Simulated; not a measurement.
# AgCl/CaS: band offsets and transmission through a thin layer

Is the second crystal in AgCl/CaS a barrier for electrons, for holes, or both? The lead is AgCl rock salt(001) and the layer set into it CaS rock salt(001), on a common net of side 3.967 Å (+0.0 % and -1.8 % against typed lattice constants near PBE's). Layer spacings come from each crystal relaxed along the normal on that net, and the joins take the mean spacing. The first steps treat the bulk crystals alone. LDA has lattice constants of its own, so the true strain differs.

Main program and level: unnamed code; LDA DFT, plane waves, PAW files, in the first sound run; inputs show where later runs differ.

### 1. The structure

Symmetry: Fm-3m, No. 225, cubic system. The conventional cell has a = 5.610 Å, b = 5.610 Å, c = 5.610 Å, α = 90.00°, β = 90.00°, γ = 90.00°. Nearest to Cl lie 6 Ag at 2.80 to 2.81 Å. Ag has 6 Cl at 2.80 to 2.81 Å nearest. Farther neighbours and most contacts between anions are not listed.

### 2. Relaxing along the normal, strain 0, crystal AgCl rock salt(001)

The crystal is held to the common net and relaxed along the normal.

Contents of input.yaml:

```yaml
crystal:
  lattice:
    - [3.967, 0.0, 0.0]
    - [0.0, 3.967, 0.0]
    - [0.0, 0.0, 5.6098703586]
  atoms:
    - { symbol: Cl, position: [0.0, 0.0, 0.0] }
    - { symbol: Ag, position: [0.5, 0.5, 0.0] }
    - { symbol: Cl, position: [0.5, 0.5, 0.5] }
    - { symbol: Ag, position: [0.0, 0.0, 0.5] }
kpoints:
  mp_grid: { grid: [6, 6, 4] }
scf:
  occupations: { method: fixed }
  max_iter: 120
hamiltonian:
  xc: lda
output: {}
relax:
  f_tol: 0.01
  max_steps: 40
  cell: { fix: [a, b, angles] }
```

Run with:

```
> dft run input.yaml --threads 8 --pin off --max-ram 20480MiB --backend cpu --events-out ev --progress --plain --runs-dir out
```

Numbers of over 12 decimals in the logs are rounded to 6 here.

The log of the run:

```text
Engine: dft, aarch64-unknown-linux-gnu
Pseudopotentials: kind: paw
Pseudopotential: Cl, paw, valence charge 7, recommended cutoff 420 eV (normal), Cl.paw
Pseudopotential: Ag, paw, valence charge 19, recommended cutoff 420 eV (normal), Ag.paw
Functional definition: SPW92
  exchange = slater_x
  correlation = pw_c
Crystal: 4 atoms, lattice volume = 88.283 Å³
Basis set: ecut = 420 eV, 1715 PW (Γ)
Bands: 32, of which v1, the nominal top of the filled ones, is band 26 counted from 1 (25 counted from 0)
Symmetry: 32 space group operations
Space group: I4/mmm (ITA 139), of the structure as read, at distance tolerance 4.5e-5 Å
k-points: 30 of 144
Non-local potential: Cl, projectors of the file, l = 0: 2, l = 1: 2, l = 2: 2
Non-local potential: Ag, projectors of the file, l = 0: 3, l = 1: 2, l = 2: 2, l = 3: 1
PAW form: soft (Blöchl's): semilocal exchange-correlation on the pseudo side does not see the compensation charge
PAW frozen core: Cl, regenerated for the run's functional, and the local potential with it (the file was generated under x = pbe(κ = 0.804, μ = 0.219515), c = pbe(β = 0.066725))
PAW frozen core: Ag, regenerated for the run's functional, and the local potential with it (the file was generated under x = pbe(κ = 0.804, μ = 0.219515), c = pbe(β = 0.066725))
PAW one-centre angular grid: Cl, 110 points (default); XC on 64 Gauss nodes
PAW one-centre angular grid: Ag, 590 points (default); XC on 64 Gauss nodes
Initial density: superposition of atomic densities (neutral atoms: chi_scale 0, normalization atom), corrected by the library's trained network
Initial wavefunctions: pseudopotential atomic-orbital guess
Functional: x = slater, c = lda
SCF iter   1: F=—  HF=-17005.607859 eV  |F-HF|=—  |Δ(HF+E_count)|=         —  Δρ=1.12e-2  dr2=1.05e-1  ethr=1.77e-3  ⟨swp⟩=4.0  Hψ=2924  notcnv=0  defer=115
preconditioner: auto → Resta (q_TF=auto, 2.498 Å⁻¹)  ε∞=6.9  [insulator: Δε(μ)=0.474 eV  Ē_g=9.790 eV  n_scr=20 (ndim 8)  ℏωp=23.7 eV  f_vac=0.039  ε∞_Penn≈6.9]
SCF iter   2: F=—  HF=-17005.579012 eV  |F-HF|=—  |Δ(HF+E_count)|=   2.88e-2  Δρ=4.38e-3  dr2=1.47e-2  ethr=2.03e-4  ⟨swp⟩=2.3  Hψ=1662  notcnv=0  defer=120
SCF iter   3: F=—  HF=-17005.574628 eV  |F-HF|=—  |Δ(HF+E_count)|=   4.38e-3  Δρ=1.55e-3  dr2=1.69e-3  ethr=2.83e-5  ⟨swp⟩=2.2  Hψ=1399  notcnv=0  defer=90
automatic band count: iteration 3 solves 31 bands in place of 32: the levels show a gap, and the empty bands left out lie too high to hold charge; the band table lists the bands solved (type scf.n_extra_bands for more)
SCF iter   4: F=—  HF=-17005.574205 eV  |F-HF|=—  |Δ(HF+E_count)|=   4.22e-4  Δρ=3.18e-4  dr2=8.40e-5  ethr=3.26e-6  ⟨swp⟩=2.3  Hψ=1375  notcnv=0  defer=71
SCF iter   5: F=—  HF=-17005.574216 eV  |F-HF|=—  |Δ(HF+E_count)|=   1.05e-5  Δρ=8.46e-5  dr2=5.20e-6  ethr=1.62e-7  ⟨swp⟩=1.0  Hψ=903  notcnv=0  defer=27
SCF iter   6: F=—  HF=-17005.574219 eV  |F-HF|=—  |Δ(HF+E_count)|=   3.29e-6  Δρ=1.33e-5  dr2=1.73e-7  ethr=9.99e-9  ⟨swp⟩=1.4  Hψ=924  notcnv=0  defer=27
SCF iter   7: F=-17005.574219 eV  HF=-17005.574219 eV  |F-HF|=3.64e-10  |Δ(HF+E_count)|=   7.40e-8  Δρ=2.61e-6  dr2=3.98e-9  ethr=1.92e-10  ⟨swp⟩=4.0  Hψ=3086  notcnv=0
SCF 1 converged in 7 iterations: F = -17005.574219 eV  dr2 = 3.98e-9
  greatest PAW one-centre occupation: 1.002 electrons in one spin orbital (limit 2), on the Ag atom at site 3 (counted from 0), in its partial waves of l = 0
relax step   1: F+E_penalty+E_count = -17005.57421915 eV  Δ(F+E_penalty+E_count) = +0.000e0 eV  max|allowed force component| = 2.629e-29 eV/Å  Δτ_max = 0.0000 Å  P = -6.746 GPa  Ω = 88.283 Å³  fix = [a, b, alpha, beta, gamma]  reactions: a -6.742, b -6.742 GPa  (7 SCF iters, dr2 threshold 1.00e-7 eV, accepted)
Crystal: 4 atoms, lattice volume = 83.979 Å³
Basis set: ecut = 420 eV, 1625 PW (Γ)
Initial density: handed on by an earlier stage of this run
Initial wavefunctions: those handed on with the density
iter 1 solved again at ethr=8.32e-6 eV; its pass at ethr=3.10e-3 eV (dr2=4.32e-3 eV) is discarded
SCF iter   1: F=—  HF=-17005.730184 eV  |F-HF|=—  |Δ(HF+E_count)|=         —  Δρ=2.30e-3  dr2=3.30e-3  ethr=8.32e-6  ⟨swp⟩=2.1  Hψ=4640  notcnv=0  defer=60
automatic band count: iteration 1 solves 30 bands in place of 32: the levels show a gap, and the empty bands left out lie too high to hold charge; the band table lists the bands solved (type scf.n_extra_bands for more)
preconditioner: auto → Resta (q_TF=auto, 2.519 Å⁻¹)  ε∞=8.0  [insulator: Δε(μ)=0.485 eV  Ē_g=9.182 eV  n_scr=20 (ndim 8)  ℏωp=24.3 eV  f_vac=0.024  ε∞_Penn≈8.0]
SCF iter   2: F=—  HF=-17005.729204 eV  |F-HF|=—  |Δ(HF+E_count)|=   9.80e-4  Δρ=1.25e-3  dr2=9.09e-4  ethr=6.34e-6  ⟨swp⟩=2.2  Hψ=1154  notcnv=0  defer=58
SCF iter   3: F=—  HF=-17005.728852 eV  |F-HF|=—  |Δ(HF+E_count)|=   3.51e-4  Δρ=2.01e-4  dr2=4.90e-5  ethr=1.75e-6  ⟨swp⟩=2.5  Hψ=1533  notcnv=0  defer=43
SCF iter   4: F=—  HF=-17005.728846 eV  |F-HF|=—  |Δ(HF+E_count)|=   6.02e-6  Δρ=9.35e-5  dr2=5.09e-6  ethr=9.42e-8  ⟨swp⟩=2.4  Hψ=1538  notcnv=0
SCF iter   5: F=-17005.728846 eV  HF=-17005.728846 eV  |F-HF|=1.36e-8  |Δ(HF+E_count)|=   2.87e-7  Δρ=2.01e-5  dr2=3.49e-7  ethr=7.69e-10  ⟨swp⟩=2.2  Hψ=3513  notcnv=0
SCF 2 converged in 5 iterations: F = -17005.728846 eV  dr2 = 3.49e-7
relax step   2: F+E_penalty+E_count = -17005.72884611 eV  Δ(F+E_penalty+E_count) = -1.546e-1 eV  max|allowed force component| = 2.569e-29 eV/Å  Δτ_max = 0.0000 Å  P = -4.706 GPa  Ω = 83.979 Å³  energy of the carried Pulay correction = +3.494e-4 eV  fix = [a, b, alpha, beta, gamma]  reactions: a -4.882, b -4.882 GPa  (5 SCF iters, dr2 threshold 4.00e-7 eV, accepted)
Crystal: 4 atoms, lattice volume = 79.675 Å³
Basis set: ecut = 420 eV, 1577 PW (Γ)
iter 1 solved again at ethr=6.77e-6 eV; its pass at ethr=3.10e-3 eV (dr2=3.52e-3 eV) is discarded
SCF iter   1: F=—  HF=-17005.782004 eV  |F-HF|=—  |Δ(HF+E_count)|=         —  Δρ=2.49e-3  dr2=2.51e-3  ethr=6.77e-6  ⟨swp⟩=2.0  Hψ=4632  notcnv=0  defer=60
automatic band count: iteration 1 solves 30 bands in place of 32: the levels show a gap, and the empty bands left out lie too high to hold charge; the band table lists the bands solved (type scf.n_extra_bands for more)
preconditioner: auto → Resta (q_TF=auto, 2.541 Å⁻¹)  ε∞=7.9  [insulator: Δε(μ)=0.413 eV  Ē_g=9.488 eV  n_scr=20 (ndim 8)  ℏωp=25.0 eV  f_vac=0.018  ε∞_Penn≈7.9]
SCF iter   2: F=—  HF=-17005.781278 eV  |F-HF|=—  |Δ(HF+E_count)|=   7.26e-4  Δρ=1.28e-3  dr2=7.77e-4  ethr=4.83e-6  ⟨swp⟩=1.0  Hψ=900  notcnv=0  defer=56
SCF iter   3: F=—  HF=-17005.780992 eV  |F-HF|=—  |Δ(HF+E_count)|=   2.86e-4  Δρ=3.19e-4  dr2=5.11e-5  ethr=1.49e-6  ⟨swp⟩=2.0  Hψ=1485  notcnv=0  defer=35
SCF iter   4: F=—  HF=-17005.780989 eV  |F-HF|=—  |Δ(HF+E_count)|=   3.26e-6  Δρ=7.89e-5  dr2=5.18e-6  ethr=9.82e-8  ⟨swp⟩=2.0  Hψ=1620  notcnv=0
SCF iter   5: F=-17005.780989 eV  HF=-17005.780989 eV  |F-HF|=1.84e-9  |Δ(HF+E_count)|=   6.14e-8  Δρ=1.62e-5  dr2=1.89e-7  ethr=7.69e-10  ⟨swp⟩=2.3  Hψ=3532  notcnv=0
SCF 3 converged in 5 iterations: F = -17005.780989 eV  dr2 = 1.89e-7
relax step   3: F+E_penalty+E_count = -17005.78098870 eV  Δ(F+E_penalty+E_count) = -5.214e-2 eV  max|allowed force component| = 3.146e-29 eV/Å  Δτ_max = 0.0000 Å  P = -1.103 GPa  Ω = 79.675 Å³  energy of the carried Pulay correction = +7.168e-4 eV  fix = [a, b, alpha, beta, gamma]  reactions: a -2.254, b -2.254 GPa  (5 SCF iters, dr2 threshold 4.00e-7 eV, accepted)
[...]
relax step   4: F+E_penalty+E_count = -17005.78346322 eV  Δ(F+E_penalty+E_count) = -2.475e-3 eV  max|allowed force component| = 2.025e-28 eV/Å  Δτ_max = 0.0000 Å  P = -1.839 GPa  Ω = 80.382 Å³  energy of the carried Pulay correction = +6.551e-4 eV  fix = [a, b, alpha, beta, gamma]  reactions: a -2.747, b -2.747 GPa  (4 SCF iters, dr2 threshold 4.00e-7 eV, accepted)
Initial wavefunctions: pseudopotential atomic-orbital guess (no wavefunctions were taken with the density)
iter 1 solved again at ethr=5.90e-8 eV; its pass at ethr=3.10e-3 eV (dr2=3.07e-5 eV) is discarded
SCF iter   1: F=—  HF=-17005.782675 eV  |F-HF|=—  |Δ(HF+E_count)|=         —  Δρ=1.52e-4  dr2=2.15e-6  ethr=5.90e-8  ⟨swp⟩=3.0  Hψ=5496  notcnv=0  defer=120
preconditioner: auto → Resta (q_TF=auto, 2.537 Å⁻¹)  ε∞=6.8  [insulator: Δε(μ)=0.422 eV  Ē_g=10.338 eV  n_scr=20 (ndim 8)  ℏωp=24.9 eV  f_vac=0.019  ε∞_Penn≈6.8]
SCF iter   2: F=—  HF=-17005.782663 eV  |F-HF|=—  |Δ(HF+E_count)|=   1.20e-5  Δρ=7.75e-5  dr2=7.83e-7  ethr=4.13e-9  ⟨swp⟩=2.1  Hψ=1640  notcnv=0  defer=88
SCF iter   3: F=—  HF=-17005.782664 eV  |F-HF|=—  |Δ(HF+E_count)|=   2.36e-7  Δρ=1.71e-5  dr2=4.53e-8  ethr=1.50e-9  ⟨swp⟩=2.3  Hψ=1293  notcnv=0  defer=88
SCF iter   4: F=—  HF=-17005.782664 eV  |F-HF|=—  |Δ(HF+E_count)|=   5.21e-9  Δρ=2.21e-6  dr2=3.39e-9  ethr=8.71e-11  ⟨swp⟩=2.0  Hψ=1558  notcnv=0  defer=88
SCF iter   5: F=—  HF=-17005.782664 eV  |F-HF|=—  |Δ(HF+E_count)|=  8.44e-10  Δρ=4.00e-7  dr2=1.44e-10  ethr=6.52e-12  ⟨swp⟩=2.9  Hψ=1687  notcnv=0  defer=88
SCF iter   6: F=-17005.782664 eV  HF=-17005.782664 eV  |F-HF|=3.64e-12  |Δ(HF+E_count)|=  2.91e-11  Δρ=6.44e-8  dr2=2.70e-12  ethr=1.00e-12  ⟨swp⟩=4.0  Hψ=3118  notcnv=0
SCF 5 converged in 6 iterations: F = -17005.782664 eV  dr2 = 2.70e-12
relax step   5: F+E_penalty+E_count = -17005.78266358 eV  Δ(F+E_penalty+E_count) = +7.996e-4 eV  max|allowed force component| = 2.288e-28 eV/Å  Δτ_max = 0.0000 Å  P = -1.837 GPa  Ω = 80.382 Å³  fix = [a, b, alpha, beta, gamma]  reactions: a -2.744, b -2.744 GPa  stress off target by 2.16e-2 GPa on what of the cell is left free  SCF on the basis re-selected at this cell (its energy is not comparable with the rows above)  (6 SCF iters)
basis re-selected at this cell: Δ(F+E_penalty+E_count) = +7.996e-4 eV, ΔP = +0.002 GPa vs the last step (what re-selecting the basis moved, of the pressure what is left beyond the Pulay correction that the steps carried, after the strain that the cell walked since its last selection, with what the two solves' SCF thresholds leave and, on support functions, any second-order correction that the steps lacked; it is no measure of the basis error at this ecutwfc). The dense FFT grid was sized anew with the basis: this SCF ran on 27×27×36 points, the steps before it on 27×27×40, so part of this shift can come from that change (see relax.cell in the input reference). [rest of the remark cut]
SCF converged after 6 iterations
Free energy (F): -17005.782664 eV
Harris-Foulkes:  -17005.782664 eV  (|F-HF|=3.64e-12)
Internal energy: -17005.782664 eV  (E = F + TS)
E sigma→0 (E₀):  -17005.782664 eV
Fermi energy:    9.111631 eV
--- Per-component energies (eV) ---
  E_band       = -694.086747
  E_kinetic    = 1379.109404
  E_local      = -6267.814909  (includes V_loc(G=0)·N_el)
  E_nonlocal   = 241.212606
  E_hartree    = 2746.632396
  E_xc         = -575.523982
  E_vxc        = -707.336503  (∫ρ·V_xc dr)
  E_paw        = -8797.462748  (= ΣΔE_a)
  E_vpaw       = -832.522908  (= ΣTr[D̂ρ^β])
  E_aug_tail   = 0.000716  (compensation charges beyond the density's cutoff)
  E_ewald      = -5733.766747
  E_core_change = 1.830598  (= ΣΔE_core)
  E_smearing   = -0.000000  (= −TS)
  E_closure    = -0.000000  (closes the sum)
  Σ components = -17005.782664   (vs F -17005.782664, Δ=0.00e0)
--- Forces (eV/Å), atoms counted from 1 ---
  atom   1  Cl    -0.00000000    -0.00000000     0.00000000
  atom   2  Ag    -0.00000000    -0.00000000    -0.00000000
  atom   3  Cl     0.00000000    -0.00000000     0.00000000
  atom   4  Ag    -0.00000000    -0.00000000    -0.00000000
  max |Σ_I F_I| component: 8.80e-28 eV/Å
--- Stress (GPa, compression-positive) ---
       -2.744252       0.000000      -0.000000
        0.000000      -2.744252       0.000000
       -0.000000       0.000000      -0.021553
  P = ⅓ Tr σ = -1.8367 GPa (-18.367 kbar)
--- Relaxed structure (4 steps of the walk, 4 accepted, 1 SCFs on fresh bases) ---
  F+E_penalty+E_count = -17005.78266358 eV   max|allowed force component| = 2.288e-28 eV/Å   (the final SCF, on the basis selected at the relaxed cell)
  cell:  # Å, volume = 80.3824 Å³
    - [3.967, 0, 0.0]
    - [0, 3.967, 0.0]
    - [0.0, 0.0, 5.107832]
  atoms:
    - { symbol: Cl, position: [0, 0, 0.0] }
    - { symbol: Ag, position: [0.500000, 0.500000, 0.0] }
    - { symbol: Cl, position: [0.500000, 0.500000, 0.500000] }
    - { symbol: Ag, position: [0, 0, 0.500000] }
```

It took 2.6 s on 8 threads of Arm Neoverse V1, shared host; peak memory 0.47 GiB.

Relaxation path:

```csv
step,energy less that of the first step (eV),largest force component (eV/Å),pressure (GPa),volume (Å³)
1,0.0000,0.0000,-6.75,88.28
2,-0.1546,0.0000,-4.71,83.98
3,-0.2068,0.0000,-1.10,79.68
4,-0.2092,0.0000,-1.84,80.38
5*,-0.2084,0.0000,-1.84,80.38
```

Relaxation steps marked * repeat the geometry before them on a plane-wave basis chosen anew for their cell, so energy and pressure can jump there.

Forces are held to the 32 operations that the run works with; a distortion that breaks them can't arise in this run.

```csv
cell as run,before,after,change
a (Å),3.967,3.967,+0.0 %
b (Å),3.967,3.967,+0.0 %
c (Å),5.610,5.108,-8.9 %
volume (Å³/atom),22.07,20.10,-8.9 %
```

The relaxed structure:

```cif
data_structure
_symmetry_space_group_name_H-M 'P 1'
_symmetry_Int_Tables_number 1
_cell_length_a 3.9670
_cell_length_b 3.9670
_cell_length_c 5.1078
_cell_angle_alpha 90.000
_cell_angle_beta 90.000
_cell_angle_gamma 90.000
_cell_volume 80.38
loop_
_atom_site_label
_atom_site_type_symbol
_atom_site_fract_x
_atom_site_fract_y
_atom_site_fract_z
_atom_site_occupancy
Cl1 Cl 0.00000 0.00000 0.00000 1
Ag2 Ag 0.50000 0.50000 0.00000 1
Cl3 Cl 0.50000 0.50000 0.50000 1
Ag4 Ag 0.00000 0.00000 0.50000 1
```

Numbers from this step:

* free energy: -17005.7827 eV
* Fermi energy: 9.112 eV
* pressure: -1.837 GPa

### 3. Band edges, strain 0, crystal AgCl rock salt(001)

The band edges of this cell are searched, off the mesh as well.

Contents of input.yaml:

```yaml
crystal:
  lattice:
    - [3.967, 0.0, 0.0]
    - [0.0, 3.967, 0.0]
    - [0.0, 0.0, 5.1078315573]
  atoms:
    - { symbol: Cl, position: [0.0, 0.0, 0.0] }
    - { symbol: Ag, position: [0.5, 0.5, 0.0] }
    - { symbol: Cl, position: [0.5, 0.5, 0.5] }
    - { symbol: Ag, position: [0.0, 0.0, 0.5] }
kpoints:
  mp_grid: { grid: [6, 6, 6] }
  band_path: { path: [VBM, CBM], npoints: 24 }
scf:
  occupations: { method: fixed }
  max_iter: 120
hamiltonian:
  xc: lda
output:
  eigenvalues: true
checkpoint:
  write: AgCl.run
  compress: false
  write_wavefunctions: false
```

The log of the run:

```text
[...]
Crystal: 4 atoms, lattice volume = 80.382 Å³
Basis set: ecut = 420 eV, 1593 PW (Γ)
Bands: 32, of which v1, the nominal top of the filled ones, is band 26 counted from 1 (25 counted from 0)
Symmetry: 32 space group operations
[...]
k-points: 40 of 216
[...]
SCF iter   1: F=—  HF=-17005.815465 eV  |F-HF|=—  |Δ(HF+E_count)|=         —  Δρ=1.20e-2  dr2=1.03e-1  ethr=1.77e-3  ⟨swp⟩=4.3  Hψ=4017  notcnv=0  defer=149
[...]
SCF iter   7: F=-17005.782816 eV  HF=-17005.782816 eV  |F-HF|=1.33e-9  |Δ(HF+E_count)|=   3.78e-8  Δρ=2.84e-6  dr2=4.08e-9  ethr=1.92e-10  ⟨swp⟩=7.5  Hψ=4397  notcnv=0
SCF 1 converged in 7 iterations: F = -17005.782816 eV  dr2 = 4.08e-9
[...]
NSCF: frozen V_eff on 40 k-points
[...]
SCF converged after 7 iterations
Free energy (F): -17005.782816 eV
[...]
Internal energy: -17005.782816 eV  (E = F + TS)
E sigma→0 (E₀):  -17005.782816 eV
Fermi energy:    9.111552 eV
[...]
--- Band table (eV; the first three rows and the last of 40) ---
  k-point 0: bands = [... 22 lower, 6.4053, 6.5745, 6.5745, 6.7631, 9.5332, 10.7988, 16.1508, 17.9970, ... 2 higher]
  k-point 1: bands = [... 22 lower, 6.7116, 6.7116, 6.7565, 7.0492, 10.2258, 11.1661, 16.2399, 17.6710, ... 2 higher]
  k-point 2: bands = [... 22 lower, 6.9969, 6.9969, 7.1285, 7.3495, 11.7453, 12.2286, 16.5164, 16.8220, ... 2 higher]
  k-point 39: bands = [... 22 lower, 6.8435, 6.8435, 7.5696, 7.5696, 13.7076, 13.7076, 16.1475, 16.1475, ... 2 higher]
```

Wall time 2.4 s (8 threads); peak memory 0.44 GiB; 16 s of CPU time.

This step gave:

```
free energy         : -17005.7828 eV
gap on the k-mesh   : 0.4217 eV
gap on path         : 0.4217 eV, by band count; negative where bands overlap
edge places on path : 0, 1.003 1/A along the path
```

The electronic bands at the labelled points (eV, zero at the Fermi level (highest filled level under fixed occupations); v1 is the highest filled band, c1 the lowest empty one):

```csv
point,v4,v3,v2,v1,c1,c2,c3,c4
VBM,-0.56,-0.56,0.00,0.00,3.49,3.49,6.51,6.51
halfway,-1.54,-1.32,-1.31,-1.08,2.59,3.45,6.02,7.14
CBM,-2.71,-2.54,-2.54,-2.35,0.42,1.69,7.04,8.89
```

The searched edges give 0.422 eV, as on the mesh.

(Continued in part 2 of 5.)

[Logs are printed without paths, hosts, clocks, repeated set-up lines and the standing remarks that a program may print on its own settings, such as how far it seeks lower states.]

[Hosts, paths, dates, database ids (printed as entryN), source tags and the programs' standing remarks are cut or masked in the printed files.]
